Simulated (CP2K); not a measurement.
# Near-edge X-ray absorption of fluoroethylene carbonate by TDDFT

Where do the core excitations of fluoroethylene carbonate lie (C K edge), and which settings decide that?

Main program and level: CP2K 2026.2; linear-response TDDFT with core-valence separation, all-electron GAPW.

Most raw output is cut from this account.

### 1. Set-up

Bond lengths: F1–C2 1.356 Å, C2–C3 1.493 Å, C3–O4 1.417 Å, O4–C5 1.367 Å, C5–O6 1.219 Å, C2–O7 1.404 Å, C5–O7 1.363 Å, C2–H8 1.093 Å, C3–H9 1.093 Å, C3–H10 1.095 Å. Angles: F1–C2–C3 110.4°, F1–C2–O7 107.5°, F1–C2–H8 108.9°, C3–C2–O7 104.1°, C3–C2–H8 113.6°, O7–C2–H8 112.2°, C2–C3–O4 102.7°, C2–C3–H9 112.8°, C2–C3–H10 112.6°, O4–C3–H9 110.3°, O4–C3–H10 108.1°, H9–C3–H10 109.9°, C3–O4–C5 106.6°, O4–C5–O6 124.1°.

### 2. Relaxing the start structure

The start structure is a rough guess, built from the bonding pattern.

run.inp reads:

```
&GLOBAL
  PROJECT mol
  RUN_TYPE GEO_OPT
  PRINT_LEVEL LOW
  PREFERRED_DIAG_LIBRARY SCALAPACK
&END GLOBAL
&MOTION
  &GEO_OPT
    OPTIMIZER BFGS
    MAX_ITER 60
    MAX_FORCE 6.0E-4
    MAX_DR 6.0E-3
    RMS_DR 3.0E-3
  &END GEO_OPT
&END MOTION
&FORCE_EVAL
  &DFT
    BASIS_SET_FILE_NAME BASIS_MOLOPT_UZH
    POTENTIAL_FILE_NAME POTENTIAL_UZH
    CHARGE 0
    &MGRID
      CUTOFF 320
      REL_CUTOFF 40
    &END MGRID
    &SCF
      EPS_SCF 1.0E-6
      MAX_SCF 60
    &END SCF
    &XC
      &XC_FUNCTIONAL PBE
      &END XC_FUNCTIONAL
    &END XC
  &END DFT
  &SUBSYS
    &CELL
      ABC 12 12 12
      PERIODIC XYZ
    &END CELL
    &TOPOLOGY
      &CENTER_COORDINATES
      &END CENTER_COORDINATES
    &END TOPOLOGY
    &COORD
      F    -1.070800    1.175500   -1.040900
      C    -0.561000    0.761300    0.145500
      C    -0.619400   -0.727300    0.245100
      O     0.573000   -1.131200   -0.406000
      C     1.423900   -0.061700   -0.363100
      O     2.596600   -0.108700   -0.692900
      O     0.813400    1.049600    0.137300
      H    -1.086000    1.275200    0.954800
      H    -1.490700   -1.151900   -0.260000
      H    -0.579000   -1.080800    1.280300
    &END COORD
    &KIND F
      BASIS_SET TZV2P-MOLOPT-PBE-GTH-q7
      POTENTIAL GTH-PBE-q7
    &END KIND
    &KIND C
      BASIS_SET TZV2P-MOLOPT-PBE-GTH-q4
      POTENTIAL GTH-PBE-q4
    &END KIND
    &KIND O
      BASIS_SET TZV2P-MOLOPT-PBE-GTH-q6
      POTENTIAL GTH-PBE-q6
    &END KIND
    &KIND H
      BASIS_SET TZV2P-MOLOPT-PBE-GTH-q1
      POTENTIAL GTH-PBE-q1
    &END KIND
  &END SUBSYS
&END FORCE_EVAL
```

The run is started by

```
$ OMP_NUM_THREADS=2 cp2k.psmp -i run.inp -o run.out
```

The job ended after 8.4 min (2 threads of Arm Neoverse V1, shared host; peak memory 1 GiB).

The optimisation converged. Bond lengths (Å): F1–C2 1.403, C2–C3 1.523, C2–O7 1.414, C3–O4 1.446, O4–C5 1.367, C5–O6 1.196, C5–O7 1.403, C–H 1.094 to 1.099.

### 3. C K edge, PBEh(45%), aug-cc-pVDZ

One atom of each bonding pattern is excited: C2 (bonded to C, F, O and H), C3 (bonded to C, O and 2 H) and C5 (bonded to 3 O).

run.inp reads:

```
&GLOBAL
  PROJECT mol
  RUN_TYPE ENERGY
  PRINT_LEVEL LOW
  PREFERRED_DIAG_LIBRARY SCALAPACK
&END GLOBAL
&FORCE_EVAL
  &DFT
    BASIS_SET_FILE_NAME EMSL_BASIS_SETS
    POTENTIAL_FILE_NAME POTENTIAL
    AUTO_BASIS RI_XAS MEDIUM
    CHARGE 0
    &MGRID
      CUTOFF 300
      REL_CUTOFF 50
      NGRIDS 5
    &END MGRID
    &QS
      METHOD GAPW
    &END QS
    &POISSON
      PERIODIC NONE
      PSOLVER WAVELET
    &END POISSON
    &SCF
      SCF_GUESS ATOMIC
      EPS_SCF 1.0E-07
      MAX_SCF 60
    &END SCF
    &XC
      &XC_FUNCTIONAL
        &HYB_GGA_XC_PBEH
          _BETA 0.45
        &END HYB_GGA_XC_PBEH
      &END XC_FUNCTIONAL
      &HF
        FRACTION 0.45
        &MEMORY
          MAX_MEMORY 3600
        &END MEMORY
      &END HF
    &END XC
    &XAS_TDP
      &DONOR_STATES
        DEFINE_EXCITED BY_INDEX
        ATOM_LIST 2 3 5
        STATE_TYPES 1s 1s 1s
        N_SEARCH 7
        LOCALIZE
      &END DONOR_STATES
      TAMM_DANCOFF T
      N_EXCITED 30
      GRID C 150 200
      &KERNEL
        RI_REGION 3
        &XC_FUNCTIONAL
          &HYB_GGA_XC_PBEH
            _BETA 0.45
          &END HYB_GGA_XC_PBEH
        &END XC_FUNCTIONAL
        &EXACT_EXCHANGE
          FRACTION 0.45
        &END EXACT_EXCHANGE
      &END KERNEL
    &END XAS_TDP
    &LOCALIZE
    &END LOCALIZE
  &END DFT
  &SUBSYS
    &CELL
      ABC 13 13 13
      PERIODIC NONE
    &END CELL
    &TOPOLOGY
      &CENTER_COORDINATES
      &END CENTER_COORDINATES
    &END TOPOLOGY
    &COORD
      F    -1.136066    1.174984   -1.060594
      C    -0.581248    0.762982    0.160665
      C    -0.624768   -0.756849    0.243516
      O     0.636653   -1.141284   -0.348794
      C     1.472815   -0.060477   -0.344932
      O     2.613026   -0.066870   -0.706824
      O     0.800206    1.063495    0.158791
      H    -1.075339    1.322414    0.962362
      H    -1.441964   -1.183612   -0.346168
      H    -0.663317   -1.114784    1.281977
    &END COORD
    &KIND F
      BASIS_SET aug-cc-pVDZ
      POTENTIAL ALL
    &END KIND
    &KIND C
      BASIS_SET aug-cc-pVDZ
      POTENTIAL ALL
    &END KIND
    &KIND O
      BASIS_SET aug-cc-pVDZ
      POTENTIAL ALL
    &END KIND
    &KIND H
      BASIS_SET aug-cc-pVDZ
      POTENTIAL ALL
    &END KIND
  &END SUBSYS
&END FORCE_EVAL
```

Wall time 85 s (2 threads); peak memory 1.9 GiB; 2.5 min of CPU time.

188 basis functions. The leading line of an atom is its first one with 35 % of the strongest within 2.5 eV of its lowest line over the strength cut. The first lines with a strength over 0.0015, states within 0.01 eV together:

```
                        atom  energy (eV)  states  strength, one atom
C2 (bonded to C, F, O and H)       287.11       1              0.0681
                                   287.73       1              0.0422
                                   288.36       1              0.0183
                                   289.25       1              0.0056
                                   289.50       1              0.0024
                                   289.81       1              0.0036
                                   290.36       1              0.0104
 C3 (bonded to C, O and 2 H)       285.17       1              0.0465
                                   286.06       1              0.0141
                                   286.63       1              0.0272
                                   287.19       1              0.0042
                                   287.78       1              0.0039
                                   288.16       1              0.0094
                                   288.65       1              0.0111
          C5 (bonded to 3 O)       285.17       1              0.0830
                                   289.29       1              0.0044
                                   290.75       1              0.0335
                                   290.77       1              0.0079
                                   290.93       1              0.0057
                                   291.32       1              0.0094
                                   291.67       1              0.0083
```

On this uncorrected scale the thresholds (GW2X ionisation energy less its shift, from the run below) lie at C2 290.8, C3 288.8 and C5 291.6 eV; lines above them are discretised continuum.

Broadened with Gaussians of full width 0.5 eV, alike atoms added (oscillator strength per eV; rows of zeros left out):

```
E (eV)    sum     C2     C3     C5
284.50  0.002  0.000  0.001  0.001
284.75  0.035  0.000  0.013  0.023
285.00  0.177  0.000  0.063  0.113
285.25  0.225  0.000  0.081  0.144
285.50  0.074  0.000  0.027  0.047
285.75  0.015  0.000  0.012  0.004
286.00  0.026  0.000  0.026  0.000
286.25  0.028  0.000  0.028  0.000
286.50  0.048  0.002  0.045  0.000
286.75  0.076  0.032  0.044  0.000
287.00  0.129  0.113  0.017  0.000
287.25  0.117  0.108  0.009  0.000
287.50  0.076  0.068  0.008  0.000
287.75  0.092  0.080  0.012  0.000
288.00  0.061  0.043  0.018  0.000
288.25  0.054  0.034  0.020  0.000
288.50  0.050  0.028  0.023  0.000
288.75  0.042  0.007  0.034  0.000
289.00  0.050  0.006  0.041  0.003
289.25  0.056  0.013  0.035  0.008
289.50  0.044  0.012  0.027  0.005
289.75  0.028  0.010  0.016  0.001
290.00  0.032  0.019  0.011  0.002
290.25  0.073  0.057  0.010  0.006
290.50  0.102  0.055  0.007  0.040
290.75  0.113  0.018  0.010  0.085
291.00  0.078  0.012  0.010  0.056
291.25  0.062  0.023  0.010  0.029
291.50  0.080  0.025  0.013  0.041
291.75  0.084  0.011  0.011  0.062
292.00  0.053  0.002  0.013  0.038
292.25  0.019  0.002  0.009  0.009
292.50  0.013  0.005  0.006  0.003
292.75  0.030  0.017  0.010  0.003
293.00  0.046  0.031  0.012  0.004
293.25  0.041  0.019  0.013  0.009
293.50  0.038  0.009  0.015  0.014
293.75  0.046  0.011  0.022  0.014
294.00  0.051  0.016  0.028  0.008
```

### 4. GW2X correction, C K edge

Changed: GW2X switched on. The orbitals of the earlier run with this functional and basis are copied in, so most of the SCF is skipped.

run.inp: that of step 3 with these lines changed.

```diff
@@ -25,3 +25,3 @@
     &SCF
-      SCF_GUESS ATOMIC
+      SCF_GUESS RESTART
       EPS_SCF 1.0E-07
@@ -64,2 +64,4 @@
       &END KERNEL
+      &GW2X
+      &END GW2X
     &END XAS_TDP
```

Run time: 36 s. Hardware: 2 threads; peak memory 2.1 GiB; 62 s of CPU time.

The closing ENERGY line (-439.427 Ha) differs from the SCF total energy (-441.257 Ha); it is printed after the GW2X step and isn't used here.

Against PBEh(45%) in aug-cc-pVDZ, the leading lines move by +6.60 eV (C2, to 293.71), +6.49 eV (C3, to 291.66) and +6.75 eV (C5, to 291.92).

```
atom  GW2X shift (eV)  core ionisation energy (eV)  leading line (eV)  term value (eV)
  C2             6.61                       297.44             293.71             3.73
  C3             6.49                       295.30             291.66             3.64
  C5             6.75                       298.36             291.92             6.44
```

### 5. Another functional, C K edge

Changed: functional from PBEh(45%) to PBE0.

run.inp: that of step 3 with these lines changed.

```diff
@@ -32,3 +32,2 @@
         &HYB_GGA_XC_PBEH
-          _BETA 0.45
         &END HYB_GGA_XC_PBEH
@@ -36,3 +35,3 @@
       &HF
-        FRACTION 0.45
+        FRACTION 0.25
         &MEMORY
@@ -57,3 +56,2 @@
           &HYB_GGA_XC_PBEH
-            _BETA 0.45
           &END HYB_GGA_XC_PBEH
@@ -61,3 +59,3 @@
         &EXACT_EXCHANGE
-          FRACTION 0.45
+          FRACTION 0.25
         &END EXACT_EXCHANGE
```

Elapsed: 83 s, on 2 threads; peak memory 1.9 GiB; 2.4 min of CPU time.

Against PBEh(45%) in aug-cc-pVDZ, the leading lines move by -5.68 eV (C2, to 281.43), -5.77 eV (C3, to 279.40) and -4.87 eV (C5, to 280.30); the strength of C2's goes from 0.0681 to 0.0225, so the two may not be the same state. The next line of C2 over the strength cut lies 0.24 eV higher, against 0.62.

### 6. Another basis, C K edge

Changed: basis from aug-cc-pVDZ to pc-1.

run.inp: that of step 3 with these lines changed.

```diff
@@ -90,3 +90,3 @@
     &KIND F
-      BASIS_SET aug-cc-pVDZ
+      BASIS_SET pc-1
       POTENTIAL ALL
@@ -94,3 +94,3 @@
     &KIND C
-      BASIS_SET aug-cc-pVDZ
+      BASIS_SET pc-1
       POTENTIAL ALL
@@ -98,3 +98,3 @@
     &KIND O
-      BASIS_SET aug-cc-pVDZ
+      BASIS_SET pc-1
       POTENTIAL ALL
@@ -102,3 +102,3 @@
     &KIND H
-      BASIS_SET aug-cc-pVDZ
+      BASIS_SET pc-1
       POTENTIAL ALL
```

Elapsed: 44 s, on 2 threads; peak memory 1.3 GiB.

Against PBEh(45%) in aug-cc-pVDZ, the leading lines move by -0.20 eV (C2, to 286.91), -0.26 eV (C3, to 284.91) and -0.23 eV (C5, to 284.94); the strength of C2's goes from 0.0681 to 0.0771.

```
                        atom  energy (eV)  states  strength, one atom
C2 (bonded to C, F, O and H)       286.91       1              0.0771
                                   287.55       1              0.0527
                                   288.47       1              0.0282
                                   290.23       1              0.0225
 C3 (bonded to C, O and 2 H)       284.91       1              0.0545
                                   286.18       1              0.0244
                                   286.64       1              0.0336
                                   287.17       1              0.0022
          C5 (bonded to 3 O)       284.94       1              0.0904
                                   289.68       1              0.0107
                                   290.70       1              0.0465
                                   291.44       1              0.0227
```

### 7. Full TDDFT, C K edge

Changed: the Tamm–Dancoff approximation dropped. The orbitals of the earlier run with this functional and basis are copied in, so most of the SCF is skipped.

run.inp: that of step 3 with these lines changed.

```diff
@@ -25,3 +25,3 @@
     &SCF
-      SCF_GUESS ATOMIC
+      SCF_GUESS RESTART
       EPS_SCF 1.0E-07
@@ -50,3 +50,3 @@
       &END DONOR_STATES
-      TAMM_DANCOFF T
+      TAMM_DANCOFF F
       N_EXCITED 30
```

Run time: 34 s. Hardware: 2 threads; peak memory 1.9 GiB; 60 s of CPU time.

Against PBEh(45%) in aug-cc-pVDZ, the leading lines move by -0.01 eV (C2, to 287.10), 0.00 eV (C3, to 285.17) and 0.00 eV (C5, to 285.17).

### 8. Scalar relativity, C K edge

Changed: relativity from none to ZORA.

run.inp: that of step 3 with these lines changed.

```diff
@@ -29,2 +29,7 @@
     &END SCF
+    &RELATIVISTIC
+      METHOD ZORA
+      ZORA_TYPE MP
+      TRANSFORMATION ATOM
+    &END RELATIVISTIC
     &XC
```

Elapsed: 86 s, on 2 threads; peak memory 1.9 GiB; 2.5 min of CPU time.

Against PBEh(45%) in aug-cc-pVDZ, the leading lines move by +0.29 eV (C2, to 287.40), +0.30 eV (C3, to 285.47) and +0.28 eV (C5, to 285.45).

### 9. A changed run, C K edge

In this try the input is made faulty on purpose, to show what that does.

run.inp: that of step 3 with these lines changed.

```diff
@@ -25,3 +25,3 @@
     &SCF
-      SCF_GUESS ATOMIC
+      SCF_GUESS RESTART
       EPS_SCF 1.0E-07
@@ -60,5 +60,2 @@
         &END XC_FUNCTIONAL
-        &EXACT_EXCHANGE
-          FRACTION 0.45
-        &END EXACT_EXCHANGE
       &END KERNEL
```

It took 33 s on 2 threads; peak memory 1.9 GiB; 58 s of CPU time.

The input has a fault: exact exchange is left out of the kernel though the ground state has it. Against PBEh(45%) in aug-cc-pVDZ, the leading lines move by +4.37 eV (C3, to 289.54) and +8.08 eV (C5, to 293.25); the strength of C3's goes from 0.0465 to 0.0016, so the two may not be the same state. For C2 the rule picks another line of the list in the two runs, so no shift is given. The next line of C3 over the strength cut lies 2.39 eV higher, against 0.89.

Exact exchange in the kernel carries most of the electron–hole attraction. Without it the lines fall back towards bare orbital-energy differences, higher up and mixed.

```
                        atom  energy (eV)  states  strength, one atom
C2 (bonded to C, F, O and H)       292.65       1              0.0026
                                   293.70       1              0.0031
                                   294.07       1              0.0019
                                   294.38       1              0.0021
 C3 (bonded to C, O and 2 H)       289.54       1              0.0016
                                   291.93       1              0.0016
                                   292.28       1              0.0078
                                   292.44       1              0.0047
          C5 (bonded to 3 O)       293.25       1              0.0210
                                   293.43       1              0.0125
                                   293.59       1              0.0064
                                   293.96       1              0.0025
```

### 10. The C K edge level by level

```
           level  exact exchange (%)  C2 (eV)  C3 (eV)  C5 (eV)
            PBE0                  25   281.43   279.40   280.30
       PBEh(45%)                  45   287.11   285.17   285.17
PBEh(45%) + GW2X                  45   293.71   291.66   291.92
```

Leading lines.

### 11. Summary of results

```yaml
c_1s_ionisation_energy_pbeh_45_gw2x: C2 297.44, C3 295.30 and C5 298.36 eV
c_k_edge_leading_lines_pbeh_45_gw2x: C2 293.71 eV, C3 291.66 eV and C5 291.92 eV
```

In words: ZORA raises the C K line by 0.29 eV in this basis. At the C K edge the leading line of C2 moves from 281.4 eV (PBE0) to 287.1 eV (PBEh(45%)); with GW2X it lies at 293.7 eV (PBEh(45%)). At PBEh(45%) + GW2X the leading lines run from C3 (bonded to C, O and 2 H) to C2 (bonded to C, F, O and H) over 2.05 eV. Lines are vertical, at one geometry, with no vibrational structure. GW2X ionisation energies and lines can be off by 1 to 2 eV either way, and a good line position may hide errors that cancel. These values hold no scalar relativity, about 0.1 eV for C 1s. Rydberg lines, and the discretised continuum above threshold, depend on the basis and the box.

[Logs are printed without paths, hosts, clocks, repeated set-up lines and the standing remarks that a program may print on its own settings, such as how far it seeks lower states.]

[Hosts, paths, dates, database ids (printed as entryN), source tags and the programs' standing remarks are cut or masked in the printed files.]
